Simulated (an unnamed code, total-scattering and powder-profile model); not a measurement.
# What does this PDF say?

The sample is crystalline Fe3As. G(r) = 4πr[ρ(r) − ρ₀] is calculated in real space: each pair gives a Gaussian of variance (Ui + Uj)(1 − δ₂/r² + Qbroad²r²) and weight bi bj/⟨b⟩², damped by exp(−(Qdamp r)²/2) and cut at Qmax. Settings: X-ray weights (bi = Z), Uiso As 0.01, Fe 0.0126 Å², Qmax 22 Å⁻¹, Qdamp 0.06 Å⁻¹, Qbroad 0.01 Å⁻¹, δ₂ 2.5 Å², r up to 15.0 Å.

r in Å, G in Å⁻²: 0.90 -0.9, 1.00 -1.0, 1.10 -1.1, 1.20 -1.2, 1.30 -1.3, 1.40 -1.4, 1.50 -1.5, 1.60 -1.6, 1.70 -1.7, 1.80 -1.8, 1.90 -1.9, 2.00 -2.0, 2.10 -1.9, 2.20 -1.2, 2.30 1.2, 2.40 4.6, 2.50 6.6, 2.60 5.4, 2.70 2.2, 2.80 0.0, 2.90 -0.2, 3.00 0.2, 3.10 0.1, 3.20 -1.0, 3.30 -2.3, 3.40 -3.0, 3.50 -3.0, 3.60 -2.4, 3.70 -1.4, 3.80 -0.3, 3.90 0.5, 4.00 0.8, 4.10 0.5, 4.20 -0.3, 4.30 -0.7, 4.40 -0.2, 4.50 0.8, 4.60 1.6, 4.70 1.9, 4.80 2.4, 4.90 3.3, 5.00 3.2, 5.10 1.1, 5.20 -1.5, 5.30 -2.7, 5.40 -2.5, 5.50 -2.1, 5.60 -2.1, 5.70 -2.3, 5.80 -2.2, 5.90 -1.7, 6.00 -0.3, 6.10 1.7, 6.20 3.1, 6.30 3.0, 6.40 2.1, 6.50 1.2, 6.60 0.6, 6.70 0.0, 6.80 -0.6, 6.90 -0.9, 7.00 -1.1, 7.10 -0.8, 7.20 -0.3, 7.30 0.1, 7.40 0.1, 7.50 -0.4, 7.60 -1.2, 7.70 -1.5, 7.80 -0.8, 7.90 0.2, 8.00 0.6, 8.10 0.6, 8.20 0.7, 8.30 1.0, 8.40 0.9, 8.50 0.6, 8.60 0.6, 8.70 1.0, 8.80 1.1, 8.90 0.0, 9.00 -1.4, 9.10 -2.0, 9.20 -1.3, 9.30 -0.4, 9.40 -0.1, 9.50 -0.3, 9.60 -0.5, 9.70 -0.9, 9.80 -1.1, 9.90 -0.4, 10.00 0.9, 10.10 1.9, 10.20 2.1, 10.30 1.8, 10.40 1.1, 10.50 0.5, 10.60 0.1, 10.70 -0.1, 10.80 -0.2, 10.90 -0.7, 11.00 -1.3, 11.10 -1.6, 11.20 -1.6, 11.30 -1.7, 11.40 -1.3, 11.50 -0.2, 11.60 1.0, 11.70 1.5, 11.80 1.3

**Question.** Assign the peaks at low r and give the coordination.

| maximum (Å) | G (Å⁻²) | heaviest pairs near it |
| --- | --- | --- |
| 2.51 | 6.6 | Fe–Fe 2.498 to 2.621 Å, 5.3 per Fe on average; As–Fe 2.367 to 2.629 Å, 9 per As on average |
| 3.03 | 0.3 | Fe–Fe 2.958 to 3.066 Å, 3.3 per Fe on average; As–As 3.066 Å, 2 per As on average |
| 4.00 | 0.8 | As–Fe 4.039 Å, 4 per As on average; Fe–Fe 3.949 to 4.103 Å, 4 per Fe on average; As–As 3.949 Å, 2 per As on average |

Weights bi bj/⟨b⟩² an atom pair: As–As 1.41, As–Fe 1.11, Fe–Fe 0.88.

Further pairs under 3.3 Å, not among the heaviest above: Fe–Fe 2.734 Å, 0.7 per Fe; Fe–Fe 2.841 Å, 0.7 per Fe; Fe–Fe 3.187 Å, 1.3 per Fe.

Below the shortest distance G follows −4πρ₀r with ρ₀ = 0.0799 Å⁻³, a slope of -1.004 Å⁻³. The cut at Qmax adds ripples of period 2π/Qmax = 0.29 Å.

The structure:

Space group Cmcm (no. 63), a = 3.0659 Å, b = 16.5424 Å, c = 3.9492 Å.

```
site  atom    x       y    z
  4c    As  1/2     5/6  1/4
  4c    Fe  1/2  0.6903  1/4
  4c    Fe    0  0.9429  1/4
  4c    Fe    0  0.5617  1/4
```

The structure is made up (other elements in a known structure type) and was relaxed with DFT (PBE) in that symmetry; it need not be stable.

Cost of the run (unnamed code, cell relaxation, PBE, spin-polarised, Fe3As, 8 atoms, k-mesh 8×8×7, cutoff 420 eV): 6.9 min of wall time on 4 threads of Arm Neoverse V2, shared host.

[Logs are printed without paths, hosts, clocks, repeated set-up lines and the standing remarks that a program may print on its own settings, such as how far it seeks lower states.]

[A formula made up here can match a known compound.]
